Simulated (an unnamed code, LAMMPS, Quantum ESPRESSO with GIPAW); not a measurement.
# Al4B6Ca2Na4O19: from melt to NMR spectrum

Wanted: shifts and quadrupolar couplings for each kind of site, and the spectra that follow. The system is an aluminoborate glass of 35 atoms, Al4B6Ca2Na4O19. Measured values for like units in real glasses exist for 11B in B[4]; they stand at the end.

### Step 1. Making the glass

A disordered network takes many picoseconds of dynamics to form, which is cheap only with a classical potential.

3 B2O3, 2 Al2O3, 2 CaO and 2 Na2O are placed at random in a cube, melted at 2200 K and cooled at 20 K/ps under a pair potential with partial charges, then annealed from 600 K and put through a short minimisation. The parameters are a working set for making starting structures, not a validated force field for this composition.

The input, glass.data:

```
glass

35 atoms
5 atom types

0 7.4590 xlo xhi
0 7.4590 ylo yhi
0 7.4590 zlo zhi

Masses

1 10.810 # B
2 26.982 # Al
3 40.078 # Ca
4 22.990 # Na
5 15.999 # O

Atoms # charge

1 1 1.4175 5.0366 7.2205 0.1831
2 1 1.4175 5.0278 4.4152 2.6605
3 1 1.4175 5.5663 2.4348 2.8616
4 1 1.4175 3.2914 6.3927 0.1549
5 1 1.4175 4.5371 2.8748 4.8277
6 1 1.4175 7.1066 7.4450 7.1941
7 2 1.4175 1.8747 1.7968 4.9841
8 2 1.4175 2.9533 3.8182 4.4836
9 2 1.4175 0.3495 6.7287 1.2943
10 2 1.4175 6.6605 6.6338 2.6930
11 3 0.9450 1.6844 7.1113 6.3687
12 3 0.9450 2.6521 2.9479 7.3479
13 4 0.4725 5.9424 4.6583 5.9707
14 4 0.4725 3.0073 1.0689 3.5945
15 4 0.4725 3.1136 6.4290 4.3450
16 4 0.4725 3.4556 0.5866 0.9496
17 5 -0.9450 3.3553 0.6621 6.3388
18 5 -0.9450 6.1806 3.8083 0.2871
19 5 -0.9450 0.2939 5.1292 4.6307
20 5 -0.9450 0.9271 3.8070 0.6608
21 5 -0.9450 1.0443 1.1508 1.4118
22 5 -0.9450 4.4478 3.0030 0.3107
23 5 -0.9450 6.0535 6.4760 4.5919
24 5 -0.9450 3.3827 5.1431 5.7142
[... 8 lines left out ...]
33 5 -0.9450 4.7055 4.9291 0.1517
34 5 -0.9450 6.2885 1.9907 6.5622
35 5 -0.9450 1.2023 3.1613 3.7785
```

The input, in.glass:

```
units metal
atom_style charge
boundary p p p
read_data glass.data
pair_style hybrid/overlay coul/dsf 0.25 8.0 buck 7.0 pedone 4.0
pair_coeff * * coul/dsf
pair_coeff 1 1 buck 484.4 0.35 0.0 # B-B
pair_coeff 1 1 pedone 0.0 1.0 1.0 20.0 # short-range wall
pair_coeff 1 2 pedone 0.0 1.0 1.0 20.0 # short-range wall
pair_coeff 1 3 pedone 0.0 1.0 1.0 20.0 # short-range wall
pair_coeff 1 4 pedone 0.0 1.0 1.0 20.0 # short-range wall
pair_coeff 1 5 buck 206941.81 0.124 35.0018 # B-O
pair_coeff 1 5 pedone 0.0 1.0 1.0 0.3 # short-range wall
pair_coeff 2 2 pedone 0.0 1.0 1.0 20.0 # short-range wall
pair_coeff 2 3 pedone 0.0 1.0 1.0 20.0 # short-range wall
pair_coeff 2 4 pedone 0.0 1.0 1.0 20.0 # short-range wall
pair_coeff 2 5 buck 28538.42 0.172 34.5778 # Al-O
pair_coeff 2 5 pedone 0.0 1.0 1.0 0.3 # short-range wall
pair_coeff 3 3 pedone 0.0 1.0 1.0 20.0 # short-range wall
pair_coeff 3 4 pedone 0.0 1.0 1.0 20.0 # short-range wall
pair_coeff 3 5 buck 155667.7 0.178 42.2597 # Ca-O
pair_coeff 3 5 pedone 0.0 1.0 1.0 0.3 # short-range wall
pair_coeff 4 4 pedone 0.0 1.0 1.0 20.0 # short-range wall
pair_coeff 4 5 buck 120303.8 0.17 0.0 # Na-O
pair_coeff 4 5 pedone 0.0 1.0 1.0 0.3 # short-range wall
pair_coeff 5 5 buck 9022.79 0.265 85.0921 # O-O
pair_coeff 5 5 pedone 0.0 1.0 1.0 30.0 # short-range wall
neigh_modify every 1 delay 0 check yes one 4000
minimize 1e-6 1e-6 300 3000
reset_timestep 0
timestep 0.001
velocity all create 2200 136 mom yes rot yes
thermo_style custom step temp pe press vol density
thermo 5000
fix 1 all nvt temp 2200 2200 0.1
run 20000
unfix 1
timestep 0.002
thermo 3958
dump 1 all custom 9500 quench.dump id type xs ys zs
dump_modify 1 sort id
fix 2 all nvt temp 2200 300 0.1
run 47500
unfix 2
undump 1
thermo 2500
fix 3 all nvt temp 600 300 0.1
run 15000
unfix 3

minimize 1e-10 1e-8 2000 20000
write_dump all custom final.dump id type xs ys zs modify sort id
```

On the command line:

```
$ lmp -in in.glass -log none -nocite
```

Numbers of over 12 decimals in the logs are rounded to 6 here.

Log:

```text
LAMMPS
  orthogonal box = (0 0 0) to (7.459 7.459 7.459)
  35 atoms
   Step          Temp          E_pair         E_mol          TotEng         Press
         0   0             -57.812863      0             -57.812863      728109.96
       214   0             -297.68148      0             -297.68148     -1665.5637
214 steps with 35 atoms
Minimization stats:
  Stopping criterion = energy tolerance
  Energy initial, next-to-last, final =
     -57.812863  -297.681258212907  -297.681482669238
   Step          Temp          PotEng         Press          Volume        Density
         0   2200          -297.68148      23219.773      414.994        2.5964202
      5000   2256.7527     -289.1242       99723.657      414.994        2.5964202
     10000   2316.0145     -288.92431     -7037.0934      414.994        2.5964202
     15000   2136.1432     -286.64224     -9423.7606      414.994        2.5964202
     20000   2237.0933     -288.4742      -6085.5848      414.994        2.5964202
20000 steps with 35 atoms
   Step          Temp          PotEng         Press          Volume        Density
     20000   2237.0933     -288.4742      -6085.5848      414.994        2.5964202
     23748   2567.138      -291.46402      38262.826      414.994        2.5964202
     27706   1503.1622     -291.58911      769.40563      414.994        2.5964202
     31664   1618.4905     -293.43593     -8484.2799      414.994        2.5964202
     35622   1643.4462     -291.56967      12171.711      414.994        2.5964202
     39580   1151.6593     -294.07089      13835.577      414.994        2.5964202
     43538   1332.2028     -294.58664     -12424.643      414.994        2.5964202
     47496   851.79509     -295.04775     -30429.402      414.994        2.5964202
     51454   894.18737     -296.85032     -36011.426      414.994        2.5964202
     55412   588.55649     -297.03451     -39363.301      414.994        2.5964202
     59370   639.90678     -297.14533     -17075.469      414.994        2.5964202
     63328   535.99232     -298.29466      7791.3488      414.994        2.5964202
     67286   313.60469     -299.10505     -35767.813      414.994        2.5964202
     67500   273.48843     -298.96834     -16562.363      414.994        2.5964202
47500 steps with 35 atoms
   Step          Temp          PotEng         Press          Volume        Density
     67500   273.48843     -298.96834     -16562.363      414.994        2.5964202
     70000   503.34877     -297.11948     -13829.138      414.994        2.5964202
     72500   433.17421     -297.943       -10333.675      414.994        2.5964202
     75000   370.12906     -298.37415     -53610.928      414.994        2.5964202
     77500   357.49276     -298.64991     -14974.032      414.994        2.5964202
     80000   332.27091     -298.7758      -45376.955      414.994        2.5964202
     82500   329.13438     -298.97645     -55811.926      414.994        2.5964202
15000 steps with 35 atoms
   Step          Temp          PotEng         Press          Volume        Density
     82500   329.13438     -298.97645     -55811.926      414.994        2.5964202
     82546   329.13438     -300.412       -42986.661      414.994        2.5964202
46 steps with 35 atoms
Minimization stats:
  Stopping criterion = linesearch alpha is zero
  Energy initial, next-to-last, final =
     -298.976453251959  -300.412001951319  -300.412001951319
```

### Step 2. Relaxation by DFT

NMR parameters follow bond lengths and angles closely, so the start is relaxed by DFT first. The cell keeps its cubic shape and may change its volume.

This step: DFT, PBE, plane-wave PAW, default files, scalar-relativistic, relaxation (unnamed code).

The input, input.yaml:

```yaml
crystal:
  lattice:
    - [7.459, 0.0, 0.0]
    - [0.0, 7.459, 0.0]
    - [0.0, 0.0, 7.459]
  atoms:
    - { symbol: Al, position: [0.579116, 0.37986, 0.717061] }
    - { symbol: Al, position: [0.246269, 0.085599, 0.207834] }
    - { symbol: Al, position: [0.225321, 0.52814, 0.801299] }
    - { symbol: Al, position: [0.538058, 0.256586, 0.023472] }
    - { symbol: B, position: [0.267477, 0.986321, 0.565246] }
    - { symbol: B, position: [0.315213, 0.345149, 0.477709] }
    - { symbol: B, position: [0.611963, 0.872796, 0.482963] }
    - { symbol: B, position: [0.66858, 0.393324, 0.371912] }
    - { symbol: B, position: [0.87061, 0.603144, 0.835702] }
    - { symbol: B, position: [0.114147, 0.861964, 0.896872] }
    - { symbol: Ca, position: [0.951329, 0.175161, 0.666399] }
    - { symbol: Ca, position: [0.325949, 0.652872, 0.263939] }
    - { symbol: Na, position: [0.964406, 0.323772, 0.135377] }
    - { symbol: Na, position: [0.55091, 0.865446, 0.878175] }
    - { symbol: Na, position: [0.798654, 0.933077, 0.160882] }
    - { symbol: Na, position: [0.961425, 0.706736, 0.476513] }
    - { symbol: O, position: [0.762521, 0.981117, 0.493269] }
    - { symbol: O, position: [0.519751, 0.363738, 0.486246] }
    - { symbol: O, position: [0.99874, 0.466395, 0.83554] }
    - { symbol: O, position: [0.452918, 0.918412, 0.571805] }
    - { symbol: O, position: [0.698206, 0.574253, 0.773] }
    - { symbol: O, position: [0.930972, 0.772462, 0.89078] }
    - { symbol: O, position: [0.240822, 0.718305, 0.94779] }
    - { symbol: O, position: [0.19644, 0.939427, 0.386] }
    - { symbol: O, position: [0.837215, 0.39245, 0.449698] }
    - { symbol: O, position: [0.681805, 0.208462, 0.841986] }
    - { symbol: O, position: [0.46543, 0.063652, 0.13014] }
    - { symbol: O, position: [0.397287, 0.387818, 0.880304] }
    - { symbol: O, position: [0.615428, 0.720147, 0.375693] }
    - { symbol: O, position: [0.644507, 0.38348, 0.18691] }
    - { symbol: O, position: [0.115009, 0.01063, 0.023342] }
    - { symbol: O, position: [0.26742, 0.184819, 0.577812] }
    - { symbol: O, position: [0.247147, 0.507416, 0.563003] }
    - { symbol: O, position: [0.157776, 0.916802, 0.712191] }
    - { symbol: O, position: [0.258939, 0.318183, 0.291407] }
  symmetry: { detect: false }
kpoints:
  mp_grid: { grid: [1, 1, 1] }
scf:
  occupations: { method: fermi_dirac, width: 0.05 }
hamiltonian:
  xc: pbe
output:
  forces: true
  stress: true
relax:
  f_tol: 0.04
  max_steps: 100
  escape_saddle: false
  cell: { stress_tol: 0.6, fix: [shape] }
```

On the command line:

```
$ dft run input.yaml --threads 4 --pin off --max-ram 8192MiB --backend cpu --events-out ev --progress --plain --runs-dir out
```

Log:

```text
Engine: dft, x86_64-unknown-linux-gnu
Pseudopotentials: kind: paw
Pseudopotential: Al, paw, valence charge 3, recommended cutoff 420 eV (normal), Al.paw
Pseudopotential: B, paw, valence charge 3, recommended cutoff 420 eV (normal), B.paw
Pseudopotential: Ca, paw, valence charge 10, recommended cutoff 420 eV (normal), Ca.paw
Pseudopotential: Na, paw, valence charge 9, recommended cutoff 420 eV (normal), Na.paw
Pseudopotential: O, paw, valence charge 6, recommended cutoff 420 eV (normal), O.paw
Functional definition: PBE
  parameter kappa = 0.804
  parameter beta = 0.066725
  exchange = pbe_x(kappa = kappa, mu = beta*pi^2/3)
  correlation = pbe_c(beta = beta)
Crystal: 35 atoms, lattice volume = 414.994 Å³
Basis set: ecut = 420 eV, 8217 PW (Γ), exchange–correlation on 100×100×100 points (8 copies of the dense FFT grid, shifted against one another)
Bands: 135, of which v1, the nominal top of the filled ones, is band 100 counted from 1 (99 counted from 0)
Symmetry: 1 space group operations
k-points: 1
Non-local potential: Al, projectors of the file, l = 0: 2, l = 1: 2, l = 2: 1
Non-local potential: B, projectors of the file, l = 0: 2, l = 1: 2, l = 2: 1
Non-local potential: Ca, projectors of the file, l = 0: 3, l = 1: 2, l = 2: 2
Non-local potential: Na, projectors of the file, l = 0: 3, l = 1: 2, l = 2: 1
Non-local potential: O, projectors of the file, l = 0: 2, l = 1: 2, l = 2: 1
PAW form: soft (Blöchl's): semilocal exchange-correlation on the pseudo side does not see the compensation charge
PAW one-centre angular grid: Al, 110 points (default); XC on 64 Gauss nodes
PAW one-centre angular grid: B, 110 points (default); XC on 64 Gauss nodes
PAW one-centre angular grid: Ca, 110 points (default); XC on 64 Gauss nodes
PAW one-centre angular grid: Na, 110 points (default); XC on 64 Gauss nodes
PAW one-centre angular grid: O, 110 points (default); XC on 64 Gauss nodes
Initial density: superposition of atomic densities (neutral atoms: chi_scale 0, normalization atom), corrected by the library's trained network
Initial wavefunctions: pseudopotential atomic-orbital guess
Functional: x = pbe(κ = 0.804, μ = 0.219515), c = pbe(β = 0.066725)
SCF iter   1: F=—  HF=-23484.031360 eV  |F-HF|=—  |Δ(HF+E_count)|=         —  Δρ=3.50e-3  dr2=5.56e-2  ethr=1.77e-3  ⟨swp⟩=7.0  Hψ=659  notcnv=0  defer=26
preconditioner: auto → Resta (q_TF=auto, 2.416 Å⁻¹)  ε∞=3.1  [insulator: Δε(μ)=2.517 eV  Ē_g=17.350 eV  σ=0.050 eV  W_gap=1.00  n_scr=92 (ndim 8)  ℏωp=25.0 eV  f_vac=0.086  D(μ)=0.00/eV (n_scr^D=0)  ε∞_Penn≈3.1]
SCF iter   2: F=—  HF=-23484.023612 eV  |F-HF|=—  |Δ(HF+E_count)|=   7.75e-3  Δρ=1.69e-3  dr2=1.01e-2  ethr=2.78e-5  ⟨swp⟩=3.0  Hψ=224  notcnv=0  defer=27
SCF iter   3: F=—  HF=-23484.024435 eV  |F-HF|=—  |Δ(HF+E_count)|=   8.24e-4  Δρ=7.53e-4  dr2=3.34e-3  ethr=5.03e-6  ⟨swp⟩=2.0  Hψ=167  notcnv=0  defer=27
SCF iter   4: F=—  HF=-23484.024948 eV  |F-HF|=—  |Δ(HF+E_count)|=   5.12e-4  Δρ=3.43e-4  dr2=4.45e-4  ethr=1.67e-6  ⟨swp⟩=2.0  Hψ=185  notcnv=0  defer=27
SCF iter   5: F=—  HF=-23484.024942 eV  |F-HF|=—  |Δ(HF+E_count)|=   5.55e-6  Δρ=1.11e-4  dr2=5.25e-5  ethr=2.23e-7  ⟨swp⟩=2.0  Hψ=173  notcnv=0  defer=27
SCF iter   6: F=—  HF=-23484.025221 eV  |F-HF|=—  |Δ(HF+E_count)|=   2.79e-4  Δρ=3.56e-5  dr2=5.06e-6  ethr=2.62e-8  ⟨swp⟩=2.0  Hψ=201  notcnv=0  defer=27
SCF iter   7: F=—  HF=-23484.025225 eV  |F-HF|=—  |Δ(HF+E_count)|=   4.28e-6  Δρ=1.89e-5  dr2=1.30e-6  ethr=2.53e-9  ⟨swp⟩=2.0  Hψ=187  notcnv=0  defer=27
SCF iter   8: F=—  HF=-23484.025225 eV  |F-HF|=—  |Δ(HF+E_count)|=   3.81e-7  Δρ=5.32e-6  dr2=1.26e-7  ethr=6.52e-10  ⟨swp⟩=2.0  Hψ=187  notcnv=0  defer=27
SCF iter   9: F=-23484.025225 eV  HF=-23484.025225 eV  |F-HF|=8.11e-9  |Δ(HF+E_count)|=   1.54e-7  Δρ=2.41e-6  dr2=2.22e-8  ethr=5.00e-11  ⟨swp⟩=4.0  Hψ=384  notcnv=0
SCF 1 converged in 9 iterations: F = -23484.025225 eV  dr2 = 2.22e-8
[...]
Internal energy: -23486.543449 eV  (E = F + TS)
E sigma→0 (E₀):  -23486.543449 eV
Fermi energy:    6.533342 eV
--- Per-component energies (eV) ---
  E_band       = -1450.967385
  E_kinetic    = 4806.919419
  E_local      = -14780.851249  (includes V_loc(G=0)·N_el)
  E_nonlocal   = 1608.092604
  E_hartree    = 5308.771295
  E_xc         = -2196.546970
  E_vxc        = -2692.461233  (∫ρ·V_xc dr)
  E_paw        = -8125.165354  (= ΣΔE_a)
  E_vpaw       = -1010.256757  (= ΣTr[D̂ρ^β])
  E_aug_tail   = 0.047693  (compensation charges beyond the density's cutoff)
  E_ewald      = -10107.810887
  E_smearing   = -0.000000  (= −TS)
  E_closure    = 0.000000  (closes the sum)
  Σ components = -23486.543449   (vs F -23486.543449, Δ=0.00e0)
--- Forces (eV/Å), atoms counted from 1 ---
  atom   1  Al    -0.00723741     0.00834883     0.01869541
  atom   2  Al    -0.01714759    -0.01363370    -0.00665826
  atom   3  Al    -0.00693137     0.01359319     0.00618884
  atom   4  Al     0.00827837     0.00149642    -0.00757831
  atom   5  B     -0.00687524    -0.01073157    -0.00726593
  atom   6  B     -0.01397822    -0.00106740    -0.00322474
  atom   7  B     -0.01485997     0.00357746    -0.00541162
  atom   8  B     -0.02658318    -0.00437671    -0.01350869
  atom   9  B      0.00658082     0.00656180     0.00546101
  atom  10  B      0.00330524     0.01311877     0.01295716
  atom  11  Ca    -0.00273477    -0.00801442    -0.00150013
  atom  12  Ca    -0.00309810    -0.00191300    -0.00260032
  atom  13  Na     0.00226888    -0.00176891    -0.00401187
  atom  14  Na    -0.00102014    -0.00091828    -0.00272333
[...]
atom  31  O      0.01396982    -0.00037932     0.00880958
  atom  32  O      0.00167612     0.00522473    -0.00008219
  atom  33  O      0.00544908    -0.00889982    -0.01377675
  atom  34  O     -0.00116632    -0.00858597    -0.00698148
  atom  35  O      0.00151929     0.00137806     0.00242248
  max |Σ_I F_I| component: 4.44e-5 eV/Å
--- Stress (GPa, compression-positive) ---
        2.296907       0.917174      -0.048720
        0.917179      -0.053588      -0.794429
       -0.048714      -0.794441      -2.777388
  P = ⅓ Tr σ = -0.1780 GPa (-1.780 kbar)
--- Relaxed structure (14 steps of the walk, 14 accepted, 1 SCFs on fresh bases) ---
  F+E_penalty+E_count = -23486.54344907 eV   max|allowed force component| = 2.800e-2 eV/Å   (the final SCF, on the basis selected at the relaxed cell)
  cell:  # Å, volume = 402.7086 Å³
    - [7.384656, 0, 0]
    - [0, 7.384656, 0]
    - [0, 0, 7.384656]
  atoms:
    - { symbol: Al, position: [0.629032, 0.398142, 0.706511] }
    - { symbol: Al, position: [0.262530, 0.072887, 0.191264] }
    - { symbol: Al, position: [0.238156, 0.544924, 0.790201] }
    - { symbol: Al, position: [0.549690, 0.265255, 0.022512] }
    - { symbol: B, position: [0.264548, 0.970959, 0.554618] }
    - { symbol: B, position: [0.286396, 0.326282, 0.472629] }
    - { symbol: B, position: [0.602934, 0.878924, 0.475201] }
    - { symbol: B, position: [0.658539, 0.366384, 0.388199] }
    - { symbol: B, position: [0.883079, 0.629236, 0.857076] }
    - { symbol: B, position: [0.121993, 0.870325, 0.897484] }
    - { symbol: Ca, position: [0.940678, 0.138679, 0.671269] }
    - { symbol: Ca, position: [0.338047, 0.640729, 0.263037] }
    - { symbol: Na, position: [0.962244, 0.319508, 0.099010] }
    - { symbol: Na, position: [0.548442, 0.874092, 0.863966] }
    - { symbol: Na, position: [0.790116, 0.928710, 0.182133] }
    - { symbol: Na, position: [0.929276, 0.690818, 0.502321] }
    - { symbol: O, position: [0.762192, 0.970935, 0.496491] }
    - { symbol: O, position: [0.499058, 0.345703, 0.493106] }
    - { symbol: O, position: [1.008245, 0.488106, 0.848165] }
    - { symbol: O, position: [0.452172, 0.920930, 0.587410] }
    - { symbol: O, position: [0.713140, 0.613166, 0.786385] }
    - { symbol: O, position: [0.929656, 0.795341, 0.930284] }
    - { symbol: O, position: [0.261242, 0.734341, 0.949241] }
    - { symbol: O, position: [0.208003, 0.913916, 0.365430] }
    - { symbol: O, position: [0.800803, 0.385580, 0.506079] }
    - { symbol: O, position: [0.715128, 0.225192, 0.855124] }
    - { symbol: O, position: [0.483730, 0.056899, 0.107486] }
    - { symbol: O, position: [0.422973, 0.408167, 0.868717] }
    - { symbol: O, position: [0.597670, 0.739874, 0.351466] }
    - { symbol: O, position: [0.665586, 0.373961, 0.204537] }
    - { symbol: O, position: [0.117881, 0.042320, 0.000382235] }
    - { symbol: O, position: [0.231591, 0.171168, 0.576479] }
    - { symbol: O, position: [0.226610, 0.503725, 0.546827] }
    - { symbol: O, position: [0.133498, 0.885901, 0.691883] }
    - { symbol: O, position: [0.242883, 0.306838, 0.275346] }
[key lines of the parts left out:]
SCF converged after 4 iterations
Free energy (F): -23486.543449 eV
```

It took 59 s on 4 threads of AMD EPYC 7R43, shared host; peak memory 0.56 GiB.

Step by step:

```tsv
step	energy less that of the first step (eV)	largest force component (eV/Å)	pressure (GPa)	volume (Å³)
1	0.0000	2.0278	-0.96	414.99
2	-1.5975	1.1271	0.56	403.52
3	-1.9515	1.7248	0.76	399.00
4	-2.2187	0.5575	0.56	397.57
5	-2.3240	0.3398	-0.02	400.40
6	-2.4257	0.8251	-0.01	400.39
7	-2.4706	0.7504	-0.06	400.53
8	-2.5099	0.2607	0.36	400.92
9	-2.5479	0.1981	-0.05	402.00
10	-2.5577	0.2101	-0.04	402.82
11	-2.5637	0.1734	-0.05	403.07
12	-2.5686	0.1102	0.02	402.61
13	-2.5705	0.0417	0.01	402.63
14	-2.5707	0.0280	-0.01	402.71
15*	-2.5182	0.0280	-0.18	402.71
```

Relaxation steps marked * repeat the geometry before them on a plane-wave basis chosen anew for their cell, so energy and pressure can jump there.

```tsv
cell as run	before	after	change
a (Å)	7.459	7.385	-1.0 %
b (Å)	7.459	7.385	-1.0 %
c (Å)	7.459	7.385	-1.0 %
volume (Å³/atom)	11.86	11.51	-3.0 %
```

The atoms that moved most (Å, as changes of fractional coordinates times the final cell):

```tsv
atom	dx	dy	dz	length
O25	-0.269	-0.051	0.416	0.498
Al1	0.369	0.135	-0.078	0.400
O22	-0.010	0.169	0.292	0.337
O34	-0.179	-0.228	-0.150	0.327
Na16	-0.237	-0.118	0.191	0.326
O21	0.110	0.287	0.099	0.323
O26	0.246	0.124	0.097	0.292
O31	0.021	0.234	-0.170	0.290
```

Final coordinates:

```cif
data_structure
_symmetry_space_group_name_H-M 'P 1'
_symmetry_Int_Tables_number 1
_cell_length_a 7.3847
_cell_length_b 7.3847
_cell_length_c 7.3847
_cell_angle_alpha 90.000
_cell_angle_beta 90.000
_cell_angle_gamma 90.000
_cell_volume 402.71
loop_
_atom_site_label
_atom_site_type_symbol
_atom_site_fract_x
_atom_site_fract_y
_atom_site_fract_z
_atom_site_occupancy
Al1 Al 0.62903 0.39814 0.70651 1
Al2 Al 0.26253 0.07289 0.19126 1
Al3 Al 0.23816 0.54492 0.79020 1
Al4 Al 0.54969 0.26525 0.02251 1
B5 B 0.26455 0.97096 0.55462 1
B6 B 0.28640 0.32628 0.47263 1
B7 B 0.60293 0.87892 0.47520 1
B8 B 0.65854 0.36638 0.38820 1
B9 B 0.88308 0.62924 0.85708 1
B10 B 0.12199 0.87033 0.89748 1
Ca11 Ca 0.94068 0.13868 0.67127 1
Ca12 Ca 0.33805 0.64073 0.26304 1
Na13 Na 0.96224 0.31951 0.09901 1
Na14 Na 0.54844 0.87409 0.86397 1
Na15 Na 0.79012 0.92871 0.18213 1
Na16 Na 0.92928 0.69082 0.50232 1
O17 O 0.76219 0.97093 0.49649 1
O18 O 0.49906 0.34570 0.49311 1
O19 O 0.00825 0.48811 0.84816 1
O20 O 0.45217 0.92093 0.58741 1
O21 O 0.71314 0.61317 0.78638 1
O22 O 0.92966 0.79534 0.93028 1
O23 O 0.26124 0.73434 0.94924 1
O24 O 0.20800 0.91392 0.36543 1
O25 O 0.80080 0.38558 0.50608 1
O26 O 0.71513 0.22519 0.85512 1
O27 O 0.48373 0.05690 0.10749 1
O28 O 0.42297 0.40817 0.86872 1
O29 O 0.59767 0.73987 0.35147 1
O30 O 0.66559 0.37396 0.20454 1
O31 O 0.11788 0.04232 0.00038 1
O32 O 0.23159 0.17117 0.57648 1
O33 O 0.22661 0.50372 0.54683 1
O34 O 0.13350 0.88590 0.69188 1
O35 O 0.24288 0.30684 0.27535 1
```

[end of part 1 of 3]

[Banner, clock, file and message-heading lines were taken out of the pw.x and gipaw.x logs.]

[Logs are printed without paths, hosts, clocks, repeated set-up lines and the standing remarks that a program may print on its own settings, such as how far it seeks lower states.]

[Hosts, paths, dates, database ids (printed as entryN), source tags and the programs' standing remarks are cut or masked in the printed files.]

[Where a shifted k mesh is named, it is that of the shielding runs; field gradients and relaxations by the unnamed code can have run on the unshifted mesh.]

[This study's Quantum ESPRESSO runs used a patched development version (8.0dev).]
